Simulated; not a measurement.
# Simulated STM of Pd(110)-(1x2)-Co surface alloy, part 3 of 4

Aim: Tersoff-Hamann images and vacuum spectra of Pd(110)-(1x2)-Co surface alloy.

Plane-wave DFT, PBE, built-in PAW (the session's first sound run).

So far, work function, upper face (eV): step 2 (relaxation) 4.48.

## (3) Band densities for the images (continued)

Level of this step: plane-wave DFT, PBE, built-in PAW; Tersoff-Hamann images.

Band density in the ca plane at fractional y = 0.000, with atoms of Pd and Co within 0.2 Å of it.

Ten steps, logarithmic in the rise over the least value, from '0' (0.00 Å⁻³) to '9' (0.66 Å⁻³), each cell a mean:
```
00000146888621478875115787531000000000000000
00000135676410256653103565421000000000000000
00000013443100013331001233210000000000000000
00000011110001000110000011100000000000000000
00000000000011000000110000000000000000000000
00000000000011000000010000000000000000000000
00000011110000000000000000000000000000000000
00000123443100123321001211000000000000000000
00000135776410256652013442100000000000000000
00000136888520368863125984200000000000000000
00000136898520368863026995200000000000000000
00000136787510367763114763100000000000000000
00000124555300134541012331000000000000000000
00000012221000011110001110000000000000000000
00000001110011000000000000000000000000000000
00000000000011000000110000000000000000000000
00000001100011000000010000000000000000000000
00000012221000001221000122110000000000000000
00000124554200135542102454310000000000000000
00000136787510367774114676531000000000000000
00000246898621478885115787631000000000000000
```
Columns run along c (16.0 Å, from fractional 0.23 to 0.93 of the cell), rows up along a (7.8 Å). Atoms in or near the plane, at fractional coordinates: Pd at (0.37, 0.00), Pd at (0.37, 0.50), Pd at (0.50, 0.00), Pd at (0.49, 0.50), Pd at (0.62, 0.00), Co at (0.60, 0.50).

Band density in the ca plane at fractional y = 0.000, with atoms of Pd and Co within 0.2 Å of it.

Ten steps, logarithmic in the rise over the least value, from '0' (0.0 Å⁻³) to '9' (3.3 Å⁻³), each cell a mean:
```
00000136788521367763115787531000000000000000
00000124666310146642013566421000000000000000
00000012332100013321001233210000000000000000
00000001110000000100000011100000000000000000
00000000000011000000000000000000000000000000
00000000000011000000000000000000000000000000
00000001110000000000000000000000000000000000
00000012332100012210001221000000000000000000
00000124666410145541012552100000000000000000
00000136788520257753125984200000000000000000
00000146888620357753126995210000000000000000
00000135777520256652113763100000000000000000
00000123554200124421002331000000000000000000
00000011221000001110000110000000000000000000
00000000000000000000000000000000000000000000
00000000000011000000110000000000000000000000
00000000000000000000000000000000000000000000
00000011221000011210000122110000000000000000
00000123554200134531002454320000000000000000
00000135777510257753014777531000000000000000
00000136888621367764125787531000000000000000
```
Columns run along c (16.0 Å, from fractional 0.23 to 0.93 of the cell), rows up along a (7.8 Å). Atoms in or near the plane, at fractional coordinates: Pd at (0.37, 0.00), Pd at (0.37, 0.50), Pd at (0.50, 0.00), Pd at (0.49, 0.50), Pd at (0.62, 0.00), Co at (0.60, 0.50).

By hand: a state at energy E under a flat barrier decays with κ = 0.512 √(barrier in eV) Å⁻¹. For the window at +0.3 V the mean barrier is 4.45 − (+0.15) = 4.30 eV, so κ = 1.06 Å⁻¹ for states at the zone centre; the fit gives 1.09 Å⁻¹. It is larger, as for states with momentum along the surface, which decay faster.

Over the biases and setpoints the corrugation runs from 0.24 to 0.79 Å.

## (4) Another functional: hamiltonian.xc = "rpbe"

This step: plane-wave DFT, RPBE, built-in PAW; Tersoff-Hamann images, but for the change named below.

The geometry is kept and the functional is RPBE; other changes against the main runs: but for the change named below files.

Contents of input.yaml:

```yaml
crystal:
  lattice:
    - [7.78, 0.0, 0.0]
    - [0.0, 2.7506453788, 0.0]
    - [0.0, 0.0, 22.8012907576]
  atoms:
    - { symbol: Pd, position: [0.0, 0.0, 0.3727859133] }
    - { symbol: Pd, position: [0.5, 0.0, 0.3727859133] }
    - { symbol: Pd, position: [0.25, 0.5, 0.4331036692] }
    - { symbol: Pd, position: [0.75, 0.5, 0.4331036692] }
    - { symbol: Pd, position: [0.0, 0.0, 0.4958346613] }
    - { symbol: Pd, position: [0.5, 0.0, 0.493846455] }
    - { symbol: Pd, position: [0.258339897, 0.5, 0.5621527026] }
    - { symbol: Pd, position: [0.741660103, 0.5, 0.5621527026] }
    - { symbol: Pd, position: [0.0, 0.0, 0.6153671153] }
    - { symbol: Co, position: [0.5, 0.0, 0.6044579996], spin: 2.0 }
magnetization:
  spin_polarized: true
kpoints:
  mp_grid: { grid: [8, 22, 1] }
hamiltonian:
  xc: rpbe
scf:
  occupations: { method: fermi_dirac, width: 0.05 }
  convergence: { dr2_threshold: 1.0e-09 }
  n_extra_bands: 22
efield:
  axis: 3
  dipole_correction: true
  ramp_position: 0.97
  ramp_width: 0.06
output:
  band_densities: [{ e_range: [-1.0, 0] }, { e_range: [0, 1.0] }]
  write_potential: true
  write_density: true
  volumetric_format: npy
```

Command:

```sh
> dft run input.yaml --threads 8 --pin off --max-ram 12288MiB --backend cpu --events-out ev --progress --plain --runs-dir out
```

Numbers of over 12 decimals in the logs are rounded to 6 here.

What it wrote:

```text
[...]
Crystal: 10 atoms, lattice volume = 487.948 Å³
Basis set: ecut = 420 eV, 9571 PW (Γ)
Bands: 112, of which v1, the nominal top of the filled ones, is band 90 counted from 1 (89 counted from 0)
Symmetry: 4 space group operations
k-points: 60 of 176
[...]
Starting moments: Σ|m| = 2 μB on 1 of 10 sites
[...]
SCF iter   1: F=—  HF=-67958.943741 eV  |F-HF|=—  |Δ(HF+E_count)|=         —  Δρ=5.94e-2 (↑4.64e-2 ↓5.94e-2)  dr2=8.99e1  dr2_m=6.60e-1  M=1.613 μB ∫|m|=1.743 μB  β_m=1.00  ethr=3.10e-3  p=-0.000 e·Å  D=-1.82e-6 V/Å  ΔV_dip=0.00 eV  dr2_dipole=4.49e0  V_vac-E_F(+/−)=2.77/2.77 eV  ⟨swp⟩=8.0  Hψ=58675  notcnv=0  defer=319
[...]
SCF iter  22: F=-67952.386212 eV  HF=-67952.386212 eV  |F-HF|=6.69e-10  |Δ(HF+E_count)|=  1.46e-11  Δρ=2.30e-7 (↑8.27e-8 ↓2.30e-7)  dr2=5.52e-10  dr2_m=8.25e-11  M=5.389 μB ∫|m|=5.778 μB  ethr=1.00e-12  p=0.033 e·Å  D=1.22e-2 V/Å  ΔV_dip=-0.28 eV  dr2_dipole=3.54e-11  V_vac-E_F(+/−)=4.27/4.55 eV  ⟨swp⟩=14.9  Hψ=65977  notcnv=0
SCF 1 converged in 22 iterations: F = -67952.386212 eV  dr2 = 5.52e-10
[...]
SCF converged after 22 iterations
Magnetization: 5.3890 μB (92.1945 up, 86.8055 down)
Absolute magnetization: 5.7777 μB (∫|ρ↑−ρ↓|, with the PAW one-centre terms)
[...]
Per-site moments (μB) at R_I (Å): [(0.345460, 1.134641), (0.322823, 1.134641), (0.354096, 1.134641), (0.354096, 1.134641), (0.341738, 1.124266), (0.401995, 1.040360), (0.385938, 1.040026), (0.385938, 1.040026), (0.317802, 1.122378), (2.232293, 1.040026)]
Free energy (F): -67952.386212 eV
[...]
Internal energy: -67952.260256 eV  (E = F + TS)
E sigma→0 (E₀):  -67952.323234 eV
Entropy (-TS):   -0.125956 eV (-12.596 meV/atom)
Fermi energy:    2.754729 eV
Dipole field:    D = 0.012239 V/Å  (p = 0.033004 e·Å, saw-weighted, corrected)
Work function:   Φ+ = 4.2684 eV   Φ− = 4.5474 eV
[...]
--- Band table (eV; the first three rows and the last of 120) ---
  k-point 0 ↑: bands = [... 86 lower, 2.1402, 2.1815, 2.2752, 2.4283, 2.4620, 2.5388, 2.6122, 2.6968, ... 18 higher]
  k-point 1 ↑: bands = [... 86 lower, 2.1285, 2.1588, 2.2334, 2.3695, 2.4368, 2.5048, 2.5450, 2.6753, ... 18 higher]
  k-point 2 ↑: bands = [... 86 lower, 2.0736, 2.1242, 2.1704, 2.3187, 2.4299, 2.4474, 2.5093, 2.6459, ... 18 higher]
  k-point 59 ↓: bands = [... 86 lower, 3.0977, 3.1037, 3.1210, 3.3954, 4.9228, 5.2498, 5.2748, 5.4584, ... 18 higher]
--- Band densities, each state counted as filled ---
  window                                       electrons  max residual (eV)  cut levels
  e_range: [-1, 0]                 10.897727 + 10.971591             2.9e-6           0
  e_range: [0, 1]                    1.477273 + 6.795455             4.9e-4           0
```

Elapsed: 4.2 min, on 8 threads of Arm Neoverse V2, shared host; peak memory 6.8 GiB.

Numbers from this step:

```
energy at zero smearing        : -67952.3232 eV
total moment                   : 5.389 μB
work function, upper face      : 4.268 eV
work function, lower face      : 4.547 eV
dipole along the normal        : 0.03300 e·Å
decay constant at -1 V         : 1.221 Å⁻¹
decay constant at +1 V         : 1.009 Å⁻¹
step between the vacuum levels : -0.2791 eV
```

Tip height over the top atom over a1 and a2. Constant current at the density 4.527e-04 e/Å^3, sample bias -1 V.

Ten even steps from '0' (2.13 Å) to '9' (2.82 Å):
```
999875310012344321001357899
999875310012344321001357899
999875310012344321001357899
998865310012344321001356889
998764310013344331001346789
888764210013344331001246788
887754200013444431000245778
887654200013444431000245678
887653200013444431000235678
877653100013444431000135677
887653200013444431000235678
887654200013444431000245678
887754200013444431000245778
888764210013344331001246788
998764310013344331001346789
998865310012344321001356889
999875310012344321001357899
999875310012344321001357899
999875310012344321001357899
999875310012344321001357899
```
Columns: a1 from 0 to 0.963; rows upwards: a2 from 0 to 0.95.

Tip height over the top atom over a1 and a2. Constant current at the density 4.499e-04 e/Å^3, sample bias -1 V, tip polarisation 0.4 along the up spin.

Ten even steps from '0' (2.09 Å) to '9' (2.85 Å):
```
999875420012333321002457899
999875320012333321002357899
999875310012333321001357899
998865310012333321001356889
998765310012333321001356789
888764210012333321001246788
887754200012333321000245778
887654200012333321000245678
887653200012333321000235678
877653200012333321000235677
887653200012333321000235678
887654200012333321000245678
887754200012333321000245778
888764210012333321001246788
998765310012333321001356789
998865310012333321001356889
999875310012333321001357899
999875320012333321002357899
999875420012333321002457899
999875420012333321002457899
```
Columns: a1 from 0 to 0.963; rows upwards: a2 from 0 to 0.95.

Tip height over the top atom over a1 and a2. Constant current at the density 1.269e-03 e/Å^3, sample bias +1 V.

Values in Å, 12 rows by 16 columns, each cell a mean:
```
2.76 2.70 2.57 2.39 2.30 2.35 2.47 2.55 2.57 2.53 2.42 2.32 2.31 2.47 2.63 2.73
2.75 2.69 2.56 2.37 2.28 2.34 2.46 2.54 2.56 2.52 2.41 2.30 2.30 2.45 2.61 2.72
2.73 2.67 2.54 2.35 2.27 2.32 2.44 2.53 2.55 2.50 2.39 2.29 2.28 2.43 2.59 2.70
2.70 2.64 2.51 2.33 2.24 2.30 2.42 2.50 2.52 2.48 2.37 2.26 2.26 2.41 2.57 2.67
2.68 2.62 2.49 2.31 2.23 2.28 2.40 2.49 2.51 2.46 2.35 2.25 2.24 2.39 2.55 2.65
2.67 2.61 2.48 2.30 2.22 2.27 2.40 2.48 2.50 2.45 2.34 2.24 2.23 2.38 2.53 2.64
2.67 2.61 2.48 2.30 2.22 2.28 2.40 2.48 2.50 2.46 2.35 2.24 2.23 2.38 2.54 2.65
2.69 2.63 2.50 2.32 2.24 2.29 2.41 2.50 2.52 2.47 2.36 2.26 2.25 2.40 2.56 2.66
2.72 2.65 2.52 2.34 2.25 2.31 2.43 2.52 2.54 2.49 2.38 2.28 2.27 2.42 2.58 2.69
2.74 2.68 2.55 2.37 2.28 2.33 2.45 2.54 2.56 2.51 2.40 2.30 2.29 2.45 2.61 2.71
2.76 2.70 2.57 2.38 2.29 2.35 2.47 2.55 2.57 2.52 2.42 2.31 2.31 2.46 2.62 2.73
2.77 2.70 2.58 2.39 2.30 2.35 2.47 2.56 2.58 2.53 2.42 2.32 2.31 2.47 2.63 2.74
```
Columns: a1 from 0 to 0.963; rows upwards: a2 from 0 to 0.95.

Tip height over the top atom over a1 and a2. Constant current at the density 1.221e-03 e/Å^3, sample bias +1 V, tip polarisation 0.4 along the up spin.

Ten even steps from '0' (2.21 Å) to '9' (2.77 Å):
```
998754211234566543211245789
998753211234566543211235789
998753211234566543211235789
998753101234555543210135789
998653100134555543100135689
988653100134555543100135688
887642100124455442100124678
887642100123455432100124678
887642000123444432100024678
887642000123444432100024678
887642000123444432100024678
887642100123455432100124678
887642100124455442100124678
988653100134555543100135688
998653100134555543100135689
998753101234555543210135789
998753211234566543211235789
998753211234566543211235789
998754211234566543211245789
998764211235566553211246789
```
Columns: a1 from 0 to 0.963; rows upwards: a2 from 0 to 0.95.

Site moment by atom:

```
atom  site moment (μB)
 Pd1              0.35
 Pd2              0.32
 Pd3              0.35
 Pd4              0.35
 Pd5              0.34
 Pd6              0.40
 Pd7              0.39
 Pd8              0.39
 Pd9              0.32
Co10              2.23
```

The work function comes to 4.27 eV, -0.19 eV from the first level.

## (5) Another functional: hamiltonian.xc = "lda"

This step: plane-wave DFT, LDA, built-in PAW; Tersoff-Hamann images, but for the change named below.

The geometry is kept and the functional is LDA; other changes against the main runs: but for the change named below files.

Changes to input.yaml since step 4:

```diff
@@ -21,3 +21,3 @@
 hamiltonian:
-  xc: rpbe
+  xc: lda
 scf:
```

What it wrote:

```text
[...]
Crystal: 10 atoms, lattice volume = 487.948 Å³
Basis set: ecut = 420 eV, 9571 PW (Γ)
Bands: 112, of which v1, the nominal top of the filled ones, is band 90 counted from 1 (89 counted from 0)
Symmetry: 4 space group operations
k-points: 60 of 176
[...]
Starting moments: Σ|m| = 2 μB on 1 of 10 sites
[...]
SCF iter   1: F=—  HF=-66668.825479 eV  |F-HF|=—  |Δ(HF+E_count)|=         —  Δρ=6.82e-2 (↑5.42e-2 ↓6.82e-2)  dr2=1.15e2  dr2_m=1.15e0  M=1.422 μB ∫|m|=1.515 μB  β_m=1.00  ethr=3.10e-3  p=-0.000 e·Å  D=-1.82e-6 V/Å  ΔV_dip=0.00 eV  dr2_dipole=5.11e0  V_vac-E_F(+/−)=3.02/3.02 eV  ⟨swp⟩=8.3  Hψ=61987  notcnv=0  defer=371
[...]
SCF iter  20: F=-66657.354970 eV  HF=-66657.354970 eV  |F-HF|=2.33e-10  |Δ(HF+E_count)|=  2.91e-11  Δρ=5.34e-8 (↑9.76e-9 ↓5.34e-8)  dr2=3.19e-11  dr2_m=2.94e-12  M=4.595 μB ∫|m|=4.779 μB  ethr=1.00e-12  p=0.036 e·Å  D=1.33e-2 V/Å  ΔV_dip=-0.30 eV  dr2_dipole=5.08e-12  V_vac-E_F(+/−)=4.85/5.16 eV  ⟨swp⟩=1.2  Hψ=27947  notcnv=0
SCF 1 converged in 20 iterations: F = -66657.354970 eV  dr2 = 3.19e-11
[...]
SCF converged after 20 iterations
an eigenvalue changed by more than its tolerance at an iteration that met the thresholds in force, so the SCF went on 1 time: the last check found none over its tolerance
Magnetization: 4.5950 μB (91.7975 up, 87.2025 down)
Absolute magnetization: 4.7794 μB (∫|ρ↑−ρ↓|, with the PAW one-centre terms)
[...]
Per-site moments (μB) at R_I (Å): [(0.214853, 1.134641), (0.197218, 1.134641), (0.233227, 1.134641), (0.233227, 1.134641), (0.222029, 1.124266), (0.331297, 1.040360), (0.359162, 1.040026), (0.359162, 1.040026), (0.257984, 1.122378), (2.158937, 1.040026)]
Free energy (F): -66657.354970 eV
[...]
Internal energy: -66657.196295 eV  (E = F + TS)
E sigma→0 (E₀):  -66657.275633 eV
Entropy (-TS):   -0.158675 eV (-15.867 meV/atom)
Fermi energy:    2.186600 eV
Dipole field:    D = 0.013269 V/Å  (p = 0.035780 e·Å, saw-weighted, corrected)
Work function:   Φ+ = 4.8532 eV   Φ− = 5.1557 eV
[...]
--- Band table (eV; the first three rows and the last of 120) ---
  k-point 0 ↑: bands = [... 86 lower, 1.6624, 1.6798, 1.7449, 1.9293, 1.9612, 2.0555, 2.0560, 2.2184, ... 18 higher]
  k-point 1 ↑: bands = [... 86 lower, 1.6436, 1.6712, 1.7040, 1.8780, 1.9366, 2.0022, 2.0482, 2.1987, ... 18 higher]
  k-point 2 ↑: bands = [... 86 lower, 1.5645, 1.6400, 1.6732, 1.8276, 1.9146, 1.9358, 2.0210, 2.1449, ... 18 higher]
  k-point 59 ↓: bands = [... 86 lower, 2.4346, 2.5151, 2.5740, 2.7094, 4.3782, 4.6306, 4.6412, 4.8153, ... 18 higher]
--- Band densities, each state counted as filled ---
  window                                       electrons  max residual (eV)  cut levels
  e_range: [-1, 0]                 11.130682 + 11.232955             1.6e-6           0
  e_range: [0, 1]                    1.778409 + 6.352273             4.7e-4           0
```

It took 4.3 min on 8 threads; peak memory 6.8 GiB; 33 min of CPU time.

This step gave:

```yaml
energy_at_zero_smearing: -66657.2756 eV
total_moment: 4.595 μB
work_function_upper_face: 4.853 eV
work_function_lower_face: 5.156 eV
dipole_along_the_normal: 0.03578 e·Å
decay_constant_at_minus_1_v: 1.296 Å⁻¹
decay_constant_at_plus_1_v: 1.104 Å⁻¹
step_between_the_vacuum_levels: -0.3025 eV
```

Tip height over the top atom over a1 and a2. Constant current at the density 4.240e-04 e/Å^3, sample bias -1 V.

Ten even steps from '_' (2.16 Å) to '@' (2.80 Å):
```
@@@@@@%%##++--..____..::--====--::..____..--++##%%@@@@
@@@@@@%%##++--..____..::--====--::..____..--++##%%@@@@
@@@@@@%%**++--..____..::--====--::..____..--++**%%@@@@
@@@@%%##**++--..____..::--====--::..____..--++**##%%@@
@@@@%%##**==::..____..::--====--::..____..::==**##%%@@
%%%%%%##**==::______..::--====--::..______::==**##%%%%
%%%%####++==::______..::--====--::..______::==++####%%
%%%%##**++--::______..::--====--::..______::--++**##%%
%%%%##**++--..______..----====----..______..--++**##%%
%%####**++--..______..----====----..______..--++**####
%%%%##**++--..______..----====----..______..--++**##%%
%%%%##**++--::______..::--====--::..______::--++**##%%
%%%%####++==::______..::--====--::..______::==++####%%
%%%%%%##**==::______..::--====--::..______::==**##%%%%
@@@@%%##**==::..____..::--====--::..____..::==**##%%@@
@@@@%%##**++--..____..::--====--::..____..--++**##%%@@
@@@@@@%%**++--..____..::--====--::..____..--++**%%@@@@
@@@@@@%%##++--..____..::--====--::..____..--++##%%@@@@
@@@@@@%%##++--..____..::--====--::..____..--++##%%@@@@
@@@@@@%%##++--..____..::--====--::..____..--++##%%@@@@
```
Columns: a1 from 0 to 0.963; rows upwards: a2 from 0 to 0.95.

Tip height over the top atom over a1 and a2. Constant current at the density 4.199e-04 e/Å^3, sample bias -1 V, tip polarisation 0.4 along the up spin.

Ten even steps from '0' (2.13 Å) to '9' (2.82 Å):
```
999875320012333321002357899
999875320012333321002357899
999875310012333321001357899
998865310012333321001356889
998764310012333321001346789
888764210012333321001246788
887754200012333321000245778
887654200012333321000245678
887653200012333321000235678
877653200012333321000235677
887653200012333321000235678
887654200012333321000245678
887754200012333321000245778
888764210012333321001246788
998764310012333321001346789
998865310012333321001356889
999875310012333321001357899
999875320012333321002357899
999875320012333321002357899
999875320012333321002357899
```
Columns: a1 from 0 to 0.963; rows upwards: a2 from 0 to 0.95.

Tip height over the top atom over a1 and a2. Constant current at the density 1.071e-03 e/Å^3, sample bias +1 V.

Ten even steps from '0' (2.23 Å) to '9' (2.76 Å):
```
998753211245666654211235789
998753211235666653211235789
998753111235566553211135789
998753101234566543210135789
988653101234555543210135688
887642100134555543100124678
887642100124555542100124678
887642000123455432100024678
887542000123455432100024578
887542000123455432100024578
887542000123455432100024578
887642000123455432100024678
887642100124555542100124678
887642100134555543100124678
988653101234555543210135688
998753101234566543210135789
998753111235566553211135789
998753211235666653211235789
998753211245666654211235789
998753211245666654211235789
```
Columns: a1 from 0 to 0.963; rows upwards: a2 from 0 to 0.95.

Tip height over the top atom over a1 and a2. Constant current at the density 1.027e-03 e/Å^3, sample bias +1 V, tip polarisation 0.4 along the up spin.

Ten even steps from '0' (2.24 Å) to '9' (2.76 Å):
```
998753211234555543211235789
998753211234555543211235789
998753111234555543211135789
998753100134555543100135789
998653100124455442100135689
987643100123455432100134678
887642100123444432100124678
887642100123444432100124678
887642000123444432100024678
887642000123444432100024678
887642000123444432100024678
887642100123444432100124678
887642100123444432100124678
987643100123455432100134678
998653100124455442100135689
998753100134555543100135789
998753111234555543211135789
998753211234555543211235789
998753211234555543211235789
998753211234555543211235789
```
Columns: a1 from 0 to 0.963; rows upwards: a2 from 0 to 0.95.

Site moment by atom:

```
atom  site moment (μB)
 Pd1              0.21
 Pd2              0.20
 Pd3              0.23
 Pd4              0.23
 Pd5              0.22
 Pd6              0.33
 Pd7              0.36
 Pd8              0.36
 Pd9              0.26
Co10              2.16
```

The work function comes to 4.85 eV, +0.40 eV from the first level.

[end of part 3 of 4]

[Logs are printed without paths, hosts, clocks, repeated set-up lines and the standing remarks that a program may print on its own settings, such as how far it seeks lower states.]

[Hosts, paths, dates, database ids (printed as entryN), source tags and the programs' standing remarks are cut or masked in the printed files.]
